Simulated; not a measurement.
# How the conductance of TiC/MgO/NbB2 changes with thickness, part 5 of 6

Aim: the conductance of TiC/MgO/NbB2 junctions as the barrier thickens. The lower electrode is TiC rock salt(111), the upper one NbB2 AlB2(0001); the barrier is MgO rock salt(111) (Mg and Mg faces). In the first transport cell, after relaxation, the nearest pair of electrode and barrier is Ti–Mg at 3.23 Å, at a slant, at the lower face and Nb–Mg at 3.15 Å, at a slant, at the upper one. All share a net of side 3.062 Å, which strains the lower electrode by +0.0 %, the upper one by -1.5 % and the barrier by +1.9 %, against typed lattice constants near PBE's. The first steps treat the bulk electrodes alone.

PBE DFT, plane waves, PAW files (the session's first sound run).

So far, transmission at the Fermi level (a spin, zone mean): step 5 (transmission over a wide range of energy) 1.3e-5; step 6 (conductance on a fine mesh, atomic planes in the barrier 5, gap between the …) 1.4e-4; step 7 (conductance, 44 atoms) 2.5e-5. Also channels of the lower lead: step 5 0.292; step 7 0.317.

## (8) Conductance on a fine mesh, atomic planes in the barrier 9, gap between the electrodes 15.15 Å

Level of this step: PBE DFT, plane waves, PAW files; ballistic transmission by layer matching between semi-infinite leads.

System of this step: TiC/MgO/NbB2. The cell holds 46 atoms: 8 Ti, 7 C, 5 Mg, 4 O, 8 Nb and 14 B. Cell: a = 3.062 Å, b = 3.062 Å, c = 69.900 Å, α = 90.0°, β = 90.0°, γ = 120.0°. Regions: left electrode, 15 atoms (8 Ti and 7 C); barrier, 9 atoms (5 Mg and 4 O); right electrode, 22 atoms (8 Nb and 14 B). Vacuum lies along c.

Barrier layers are added or taken out in the middle, and the relaxed faces stay.

The input, input.yaml:

```yaml
crystal:
  lattice:
    - [3.062, 0.0, 0.0]
    - [-1.531, 2.6517697864, 0.0]
    - [0.0, 0.0, 69.8995909351]
  atoms:
    - { symbol: Ti, position: [0.33333333, 0.66666667, 0.1001436476] }
    - { symbol: C, position: [0.66666667, 0.33333333, 0.1180457493] }
    - { symbol: Ti, position: [0.0, 0.0, 0.1359478511] }
    - { symbol: C, position: [0.33333333, 0.66666667, 0.1538499529] }
    - { symbol: Ti, position: [0.66666667, 0.33333333, 0.1717520546] }
    - { symbol: C, position: [0.0, 0.0, 0.1896541564] }
    - { symbol: Ti, position: [0.33333333, 0.66666667, 0.2075562581] }
    - { symbol: C, position: [0.66666667, 0.33333333, 0.2254583599] }
    - { symbol: Ti, position: [0.0, 0.0, 0.2433604617] }
    - { symbol: C, position: [0.33333333, 0.66666667, 0.2612625634] }
    - { symbol: Ti, position: [0.66666667, 0.33333333, 0.2791646652] }
    - { symbol: C, position: [0.0, 0.0, 0.2970667669] }
    - { symbol: Ti, position: [0.33333333, 0.66666667, 0.3149688687] }
    - { symbol: C, position: [0.66666667, 0.33333333, 0.3328709705] }
    - { symbol: Ti, position: [0.0, 0.0, 0.3465605709] }
    - { symbol: Mg, position: [0.33333333, 0.66666667, 0.3852789009] }
    - { symbol: O, position: [0.66666667, 0.33333333, 0.4031841061] }
    - { symbol: Mg, position: [0.0, 0.0, 0.4207293004] }
    - { symbol: O, position: [0.33333333, 0.66666667, 0.4380705698] }
    - { symbol: Mg, position: [0.66666667, 0.33333333, 0.4556640025] }
    - { symbol: O, position: [0.0, 0.0, 0.4730052719] }
    - { symbol: Mg, position: [0.33333333, 0.66666667, 0.4905987047] }
    - { symbol: O, position: [0.66666667, 0.33333333, 0.5078874381] }
    - { symbol: Mg, position: [0.0, 0.0, 0.5260206166] }
    - { symbol: Nb, position: [0.33333333, 0.66666667, 0.5633642888] }
    - { symbol: B, position: [0.66666667, 0.33333333, 0.5858762874] }
    - { symbol: B, position: [0.0, 0.0, 0.5858762874] }
    - { symbol: Nb, position: [0.33333333, 0.66666667, 0.6100286001] }
    - { symbol: B, position: [0.66666667, 0.33333333, 0.6341809128] }
    - { symbol: B, position: [0.0, 0.0, 0.6341809128] }
    - { symbol: Nb, position: [0.33333333, 0.66666667, 0.6583332255] }
    - { symbol: B, position: [0.66666667, 0.33333333, 0.6824855382] }
    - { symbol: B, position: [0.0, 0.0, 0.6824855382] }
    - { symbol: Nb, position: [0.33333333, 0.66666667, 0.7066378509] }
    - { symbol: B, position: [0.66666667, 0.33333333, 0.7307901636] }
    - { symbol: B, position: [0.0, 0.0, 0.7307901636] }
    - { symbol: Nb, position: [0.33333333, 0.66666667, 0.7549424763] }
    - { symbol: B, position: [0.66666667, 0.33333333, 0.7790947889] }
    - { symbol: B, position: [0.0, 0.0, 0.7790947889] }
    - { symbol: Nb, position: [0.33333333, 0.66666667, 0.8032471016] }
    - { symbol: B, position: [0.66666667, 0.33333333, 0.8273994143] }
    - { symbol: B, position: [0.0, 0.0, 0.8273994143] }
    - { symbol: Nb, position: [0.33333333, 0.66666667, 0.851551727] }
    - { symbol: B, position: [0.66666667, 0.33333333, 0.8757040397] }
    - { symbol: B, position: [0.0, 0.0, 0.8757040397] }
    - { symbol: Nb, position: [0.33333333, 0.66666667, 0.8998563524] }
kpoints:
  mp_grid: { grid: [12, 12, 1] }
scf:
  occupations: { method: fermi_dirac, width: 0.1 }
  max_iter: 150
hamiltonian:
  xc: pbe
output:
  transmission:
    kmesh: [30, 30]
    e_range: [-0.26, 0.27]
    de: 0.0375
    leads: [[6, 8], [34, 37]]
```

Command:

```sh
$ dft run input.yaml --threads 4 --pin off --max-ram 18432MiB --backend cpu --events-out ev --progress --plain --runs-dir out
```

Numbers of over 12 decimals in the logs are rounded to 6 here.

What it wrote:

```text
[...]
Crystal: 46 atoms, lattice volume = 567.565 Å³
Basis set: ecut = 420 eV, 11021 PW (Γ)
Bands: 218, of which v1, the nominal top of the filled ones, is band 172 counted from 1 (171 counted from 0)
Symmetry: 6 space group operations
[...]
k-points: 19 of 144 (time reversal used)
[...]
channels       : 3.166667e-1 a spin
[...]
slowest decay  : 0.0239 /Å at (0.4333, 0.0333)
[...]
filled         : 5.7 meV under the level at which it is neutral
    channels       : 1.358889e0 a spin
[...]
slowest decay  : 0.0132 /Å at (0.2667, 0.0000)
  junction   : crystal 0 to crystal 1, 17.11 to 49.13 Å
    transmission   : 4.908167e-6 a spin
[...]
resistance     : 2.0957e2 Ω µm² beyond half of each lead's own
[key lines of the parts left out:]
SCF converged after 12 iterations
Free energy (F): -72279.409828 eV
Fermi energy:    11.953032 eV
```

Run time: 3.8 min. Hardware: 4 threads of Arm Neoverse V2, shared host; peak memory 3.6 GiB; 13 min of CPU time.

G = 4.8e9 S/m² (1/G = 210 Ω µm²), 0.20 times the step before of this kind. The largest error estimate is 33 %, from the leads' potential steps. In the worse lead the potential repeats within 15 meV, which the program lets pass, though it still puts 33 % of error on the junction's conductance through them.

## (9) Conductance, atomic planes in the barrier 11, gap between the electrodes 17.6 Å

System of this step: TiC/MgO/NbB2. The cell holds 48 atoms: 8 Ti, 7 C, 6 Mg, 5 O, 8 Nb and 14 B. Cell: a = 3.062 Å, b = 3.062 Å, c = 72.342 Å, α = 90.0°, β = 90.0°, γ = 120.0°. Regions: left electrode, 15 atoms (8 Ti and 7 C); barrier, 11 atoms (6 Mg and 5 O); right electrode, 22 atoms (8 Nb and 14 B). Vacuum lies along c.

Barrier layers are added or taken out in the middle, and the relaxed faces stay.

The input, input.yaml:

```yaml
crystal:
  lattice:
    - [3.062, 0.0, 0.0]
    - [-1.531, 2.6517697864, 0.0]
    - [0.0, 0.0, 72.3415123236]
  atoms:
    - { symbol: Ti, position: [0.33333333, 0.66666667, 0.0967632522] }
    - { symbol: C, position: [0.66666667, 0.33333333, 0.1140610602] }
    - { symbol: Ti, position: [0.0, 0.0, 0.1313588682] }
    - { symbol: C, position: [0.33333333, 0.66666667, 0.1486566762] }
    - { symbol: Ti, position: [0.66666667, 0.33333333, 0.1659544841] }
    - { symbol: C, position: [0.0, 0.0, 0.1832522921] }
    - { symbol: Ti, position: [0.33333333, 0.66666667, 0.2005501001] }
    - { symbol: C, position: [0.66666667, 0.33333333, 0.2178479081] }
    - { symbol: Ti, position: [0.0, 0.0, 0.2351457161] }
    - { symbol: C, position: [0.33333333, 0.66666667, 0.2524435241] }
    - { symbol: Ti, position: [0.66666667, 0.33333333, 0.2697413321] }
    - { symbol: C, position: [0.0, 0.0, 0.2870391401] }
    - { symbol: Ti, position: [0.33333333, 0.66666667, 0.3043369481] }
    - { symbol: C, position: [0.66666667, 0.33333333, 0.3216347561] }
    - { symbol: Ti, position: [0.0, 0.0, 0.3348622577] }
    - { symbol: Mg, position: [0.33333333, 0.66666667, 0.3722736324] }
    - { symbol: O, position: [0.66666667, 0.33333333, 0.3895744391] }
    - { symbol: Mg, position: [0.0, 0.0, 0.4065273872] }
    - { symbol: O, position: [0.33333333, 0.66666667, 0.423283294] }
    - { symbol: Mg, position: [0.66666667, 0.33333333, 0.4402828522] }
    - { symbol: O, position: [0.0, 0.0, 0.457038759] }
    - { symbol: Mg, position: [0.33333333, 0.66666667, 0.4740383173] }
    - { symbol: O, position: [0.66666667, 0.33333333, 0.490794224] }
    - { symbol: Mg, position: [0.0, 0.0, 0.5077937823] }
    - { symbol: O, position: [0.33333333, 0.66666667, 0.5244989265] }
    - { symbol: Mg, position: [0.66666667, 0.33333333, 0.5420200111] }
    - { symbol: Nb, position: [0.0, 0.0, 0.5781031303] }
    - { symbol: B, position: [0.33333333, 0.66666667, 0.5998552259] }
    - { symbol: B, position: [0.66666667, 0.33333333, 0.5998552259] }
    - { symbol: Nb, position: [0.0, 0.0, 0.623192266] }
    - { symbol: B, position: [0.33333333, 0.66666667, 0.6465293062] }
    - { symbol: B, position: [0.66666667, 0.33333333, 0.6465293062] }
    - { symbol: Nb, position: [0.0, 0.0, 0.6698663463] }
    - { symbol: B, position: [0.33333333, 0.66666667, 0.6932033865] }
    - { symbol: B, position: [0.66666667, 0.33333333, 0.6932033865] }
    - { symbol: Nb, position: [0.0, 0.0, 0.7165404266] }
    - { symbol: B, position: [0.33333333, 0.66666667, 0.7398774668] }
    - { symbol: B, position: [0.66666667, 0.33333333, 0.7398774668] }
    - { symbol: Nb, position: [0.0, 0.0, 0.7632145069] }
    - { symbol: B, position: [0.33333333, 0.66666667, 0.7865515471] }
    - { symbol: B, position: [0.66666667, 0.33333333, 0.7865515471] }
    - { symbol: Nb, position: [0.0, 0.0, 0.8098885872] }
    - { symbol: B, position: [0.33333333, 0.66666667, 0.8332256274] }
    - { symbol: B, position: [0.66666667, 0.33333333, 0.8332256274] }
    - { symbol: Nb, position: [0.0, 0.0, 0.8565626675] }
    - { symbol: B, position: [0.33333333, 0.66666667, 0.8798997077] }
    - { symbol: B, position: [0.66666667, 0.33333333, 0.8798997077] }
    - { symbol: Nb, position: [0.0, 0.0, 0.9032367478] }
kpoints:
  mp_grid: { grid: [12, 12, 1] }
scf:
  occupations: { method: fermi_dirac, width: 0.1 }
  max_iter: 150
hamiltonian:
  xc: pbe
output:
  transmission:
    kmesh: [30, 30]
    e_range: [-0.26, 0.27]
    de: 0.0375
    leads: [[6, 8], [36, 39]]
```

What it wrote:

```text
[...]
Crystal: 48 atoms, lattice volume = 587.393 Å³
Basis set: ecut = 420 eV, 11401 PW (Γ)
Bands: 228, of which v1, the nominal top of the filled ones, is band 180 counted from 1 (179 counted from 0)
Symmetry: 6 space group operations
[...]
k-points: 19 of 144 (time reversal used)
[...]
channels       : 3.166667e-1 a spin
[...]
slowest decay  : 0.0241 /Å at (0.4333, 0.0333)
[...]
filled         : 5.7 meV under the level at which it is neutral
    channels       : 1.358889e0 a spin
[...]
slowest decay  : 0.0131 /Å at (0.2667, 0.0000)
  junction   : crystal 0 to crystal 1, 16.92 to 51.57 Å
    transmission   : 1.033222e-6 a spin
[...]
resistance     : 9.9123e2 Ω µm² beyond half of each lead's own
[key lines of the parts left out:]
SCF converged after 13 iterations
Free energy (F): -74773.534711 eV
Fermi energy:    11.914389 eV
```

Run time: 4.5 min. Hardware: 4 threads; peak memory 3.9 GiB; 16 min of CPU time.

One spin. Table of transmission, zone mean by energy, zero at the Fermi level:

| energy (eV) | transmission, zone mean |
| --- | --- |
| -0.260 | 8.1e-7 |
| -0.223 | 1.3e-6 |
| -0.185 | 1.0e-6 |
| -0.147 | 8.2e-7 |
| -0.110 | 1.0e-6 |
| -0.072 | 1.8e-6 |
| -0.035 | 1.1e-6 |
| 0.003 | 1.0e-6 |
| 0.040 | 8.5e-7 |
| 0.077 | 9.0e-7 |
| 0.115 | 9.6e-7 |
| 0.152 | 1.2e-6 |
| 0.190 | 2.0e-6 |
| 0.228 | 2.7e-6 |
| 0.265 | 2.1e-6 |

G = 1.0e9 S/m² (1/G = 991 Ω µm²), 0.21 times the step before of this kind. The largest error estimate is 32 %, from the mesh across the current. In the worse lead the potential repeats within 5.3 meV, which the program lets pass, though it still puts 8.9 % of error on the junction's conductance through them.

## (10) Conductance, atomic planes in the barrier 13, gap between the electrodes 20.04 Å

System of this step: TiC/MgO/NbB2. The cell holds 50 atoms: 8 Ti, 7 C, 7 Mg, 6 O, 8 Nb and 14 B. Cell: a = 3.062 Å, b = 3.062 Å, c = 74.783 Å, α = 90.0°, β = 90.0°, γ = 120.0°. Regions: left electrode, 15 atoms (8 Ti and 7 C); barrier, 13 atoms (7 Mg and 6 O); right electrode, 22 atoms (8 Nb and 14 B). Vacuum lies along c.

Barrier layers are added or taken out in the middle, and the relaxed faces stay.

The input, input.yaml:

```yaml
crystal:
  lattice:
    - [3.062, 0.0, 0.0]
    - [-1.531, 2.6517697864, 0.0]
    - [0.0, 0.0, 74.7834337121]
  atoms:
    - { symbol: Ti, position: [0.33333333, 0.66666667, 0.0936036185] }
    - { symbol: C, position: [0.66666667, 0.33333333, 0.110336597] }
    - { symbol: Ti, position: [0.0, 0.0, 0.1270695756] }
    - { symbol: C, position: [0.33333333, 0.66666667, 0.1438025541] }
    - { symbol: Ti, position: [0.66666667, 0.33333333, 0.1605355326] }
    - { symbol: C, position: [0.0, 0.0, 0.1772685111] }
    - { symbol: Ti, position: [0.33333333, 0.66666667, 0.1940014896] }
    - { symbol: C, position: [0.66666667, 0.33333333, 0.2107344682] }
    - { symbol: Ti, position: [0.0, 0.0, 0.2274674467] }
    - { symbol: C, position: [0.33333333, 0.66666667, 0.2442004252] }
    - { symbol: Ti, position: [0.66666667, 0.33333333, 0.2609334037] }
    - { symbol: C, position: [0.0, 0.0, 0.2776663822] }
    - { symbol: Ti, position: [0.33333333, 0.66666667, 0.2943993608] }
    - { symbol: C, position: [0.66666667, 0.33333333, 0.3111323393] }
    - { symbol: Ti, position: [0.0, 0.0, 0.3239279201] }
    - { symbol: Mg, position: [0.33333333, 0.66666667, 0.3601176922] }
    - { symbol: O, position: [0.66666667, 0.33333333, 0.3768535716] }
    - { symbol: Mg, position: [0.0, 0.0, 0.393252951] }
    - { symbol: O, position: [0.33333333, 0.66666667, 0.4094617231] }
    - { symbol: Mg, position: [0.66666667, 0.33333333, 0.4259061907] }
    - { symbol: O, position: [0.0, 0.0, 0.4421149628] }
    - { symbol: Mg, position: [0.33333333, 0.66666667, 0.4585594304] }
    - { symbol: O, position: [0.66666667, 0.33333333, 0.4747682026] }
    - { symbol: Mg, position: [0.0, 0.0, 0.4912126702] }
    - { symbol: O, position: [0.33333333, 0.66666667, 0.5074214423] }
    - { symbol: Mg, position: [0.66666667, 0.33333333, 0.5238659099] }
    - { symbol: O, position: [0.0, 0.0, 0.540025577] }
    - { symbol: Mg, position: [0.33333333, 0.66666667, 0.5569745415] }
    - { symbol: Nb, position: [0.66666667, 0.33333333, 0.5918794299] }
    - { symbol: B, position: [0.0, 0.0, 0.6129212491] }
    - { symbol: B, position: [0.33333333, 0.66666667, 0.6129212491] }
    - { symbol: Nb, position: [0.66666667, 0.33333333, 0.6354962593] }
    - { symbol: B, position: [0.0, 0.0, 0.6580712695] }
    - { symbol: B, position: [0.33333333, 0.66666667, 0.6580712695] }
    - { symbol: Nb, position: [0.66666667, 0.33333333, 0.6806462797] }
    - { symbol: B, position: [0.0, 0.0, 0.7032212898] }
    - { symbol: B, position: [0.33333333, 0.66666667, 0.7032212898] }
    - { symbol: Nb, position: [0.66666667, 0.33333333, 0.7257963] }
    - { symbol: B, position: [0.0, 0.0, 0.7483713102] }
    - { symbol: B, position: [0.33333333, 0.66666667, 0.7483713102] }
    - { symbol: Nb, position: [0.66666667, 0.33333333, 0.7709463204] }
    - { symbol: B, position: [0.0, 0.0, 0.7935213306] }
    - { symbol: B, position: [0.33333333, 0.66666667, 0.7935213306] }
    - { symbol: Nb, position: [0.66666667, 0.33333333, 0.8160963408] }
    - { symbol: B, position: [0.0, 0.0, 0.8386713509] }
    - { symbol: B, position: [0.33333333, 0.66666667, 0.8386713509] }
    - { symbol: Nb, position: [0.66666667, 0.33333333, 0.8612463611] }
    - { symbol: B, position: [0.0, 0.0, 0.8838213713] }
    - { symbol: B, position: [0.33333333, 0.66666667, 0.8838213713] }
    - { symbol: Nb, position: [0.66666667, 0.33333333, 0.9063963815] }
kpoints:
  mp_grid: { grid: [12, 12, 1] }
scf:
  occupations: { method: fermi_dirac, width: 0.1 }
  max_iter: 150
hamiltonian:
  xc: pbe
output:
  transmission:
    kmesh: [30, 30]
    e_range: [-0.26, 0.27]
    de: 0.0375
    leads: [[6, 8], [38, 41]]
```

What it wrote:

```text
[...]
Crystal: 50 atoms, lattice volume = 607.220 Å³
Basis set: ecut = 420 eV, 11793 PW (Γ)
Bands: 238, of which v1, the nominal top of the filled ones, is band 188 counted from 1 (187 counted from 0)
Symmetry: 6 space group operations
[...]
k-points: 19 of 144 (time reversal used)
[...]
channels       : 3.166667e-1 a spin
[...]
slowest decay  : 0.0240 /Å at (0.4333, 0.0333)
[...]
filled         : 5.7 meV under the level at which it is neutral
    channels       : 1.358889e0 a spin
[...]
slowest decay  : 0.0131 /Å at (0.2667, 0.0000)
  junction   : crystal 0 to crystal 1, 17.11 to 54.01 Å
    transmission   : 2.246982e-7 a spin
[...]
resistance     : 4.4709e3 Ω µm² beyond half of each lead's own
[key lines of the parts left out:]
SCF converged after 13 iterations
Free energy (F): -77267.659374 eV
Fermi energy:    11.878254 eV
```

The job ended after 4.8 min (4 threads; peak memory 4.1 GiB).

G = 2.2e8 S/m² (1/G = 4471 Ω µm²), 0.22 times the step before of this kind. Apart from band edges and resonances, the largest error estimate is 28 %, from the mesh across the current. For edges and narrow resonances that could lie between the energies solved the program puts 238 %, while dropping every other energy moves G by 14 %. In the worse lead the potential repeats within 15 meV, which the program lets pass, though it still puts 25 % of error on the junction's conductance through them.

## (11) Side by side

Times are for 4 threads of Arm Neoverse V2, shared host. The series side by side:

| no. | gap between the electrodes (Å) | junction conductance (S/m²) | resistance-area product beyond the leads (Ω um²) | time | memory (GiB) |
| --- | --- | --- | --- | --- | --- |
| 1 | 10.27 | 1.34e11 | 7.434 | 3.1 min | 3.2 |
| 2 | 12.71 | 2.33e10 | 42.87 | 3.3 min | 3.4 |
| 3 | 15.15 | 4.77e9 | 209.6 | 3.8 min | 3.6 |
| 4 | 17.6 | 1.01e9 | 991.2 | 4.5 min | 3.9 |
| 5 | 20.04 | 2.24e8 | 4471 | 4.8 min | 4.1 |

The runs together. The transmission, zone mean by energy, zero at the Fermi level:

| energy (eV) | 10.27 | 12.71 | 15.15 | 17.6 | 20.04 |
| --- | --- | --- | --- | --- | --- |
| -0.260 | 1.5e-4 | 2.5e-5 | 4.4e-6 | 8.1e-7 | 1.5e-7 |
| -0.223 | 1.9e-4 | 3.4e-5 | 6.6e-6 | 1.3e-6 | 2.6e-7 |
| -0.185 | 1.4e-4 | 2.6e-5 | 5.1e-6 | 1.0e-6 | 2.1e-7 |
| -0.147 | 1.3e-4 | 2.2e-5 | 4.2e-6 | 8.2e-7 | 1.7e-7 |
| -0.110 | 1.6e-4 | 2.7e-5 | 5.0e-6 | 1.0e-6 | 2.1e-7 |
| -0.072 | 2.5e-4 | 4.7e-5 | 9.0e-6 | 1.8e-6 | 3.7e-7 |
| -0.035 | 1.4e-4 | 2.6e-5 | 5.1e-6 | 1.1e-6 | 2.3e-7 |
| 0.003 | 1.4e-4 | 2.5e-5 | 4.9e-6 | 1.0e-6 | 2.2e-7 |
| 0.040 | 9.4e-5 | 1.7e-5 | 3.7e-6 | 8.5e-7 | 2.0e-7 |
| 0.077 | 1.3e-4 | 1.9e-5 | 3.9e-6 | 9.0e-7 | 2.2e-7 |
| 0.115 | 1.8e-4 | 2.6e-5 | 4.3e-6 | 9.6e-7 | 2.4e-7 |
| 0.152 | 3.8e-4 | 6.6e-5 | 6.5e-6 | 1.2e-6 | 2.6e-7 |
| 0.190 | 7.5e-4 | 1.8e-4 | 1.3e-5 | 2.0e-6 | 3.5e-7 |
| 0.228 | 0.00138 | 2.6e-4 | 3.2e-5 | 2.7e-6 | 4.7e-7 |
| 0.265 | 0.00221 | 1.8e-4 | 1.3e-5 | 2.1e-6 | 4.6e-7 |

## (12) Fit against thickness

This step: Fit of the logarithm of the conductance against the barrier's thickness, from PBE DFT, plane waves, PAW files.

No new run: the logarithm is fitted against the thickness.

Numbers from this step:

```yaml
decay_constant_of_the_conductance: 0.65 Å⁻¹
r_m_s_misfit_of_ln_g: 0.07
```

From the end points alone, β = ln(1.34e+11 / 2.24e+08) / 9.77 Å = 6.40 / 9.77 Å = 0.65 Å⁻¹.

(Part 5 of 6 ends here.)

[Logs are printed without paths, hosts, clocks, repeated set-up lines and the standing remarks that a program may print on its own settings, such as how far it seeks lower states.]

[Hosts, paths, dates, database ids (printed as entryN), source tags and the programs' standing remarks are cut or masked in the printed files.]
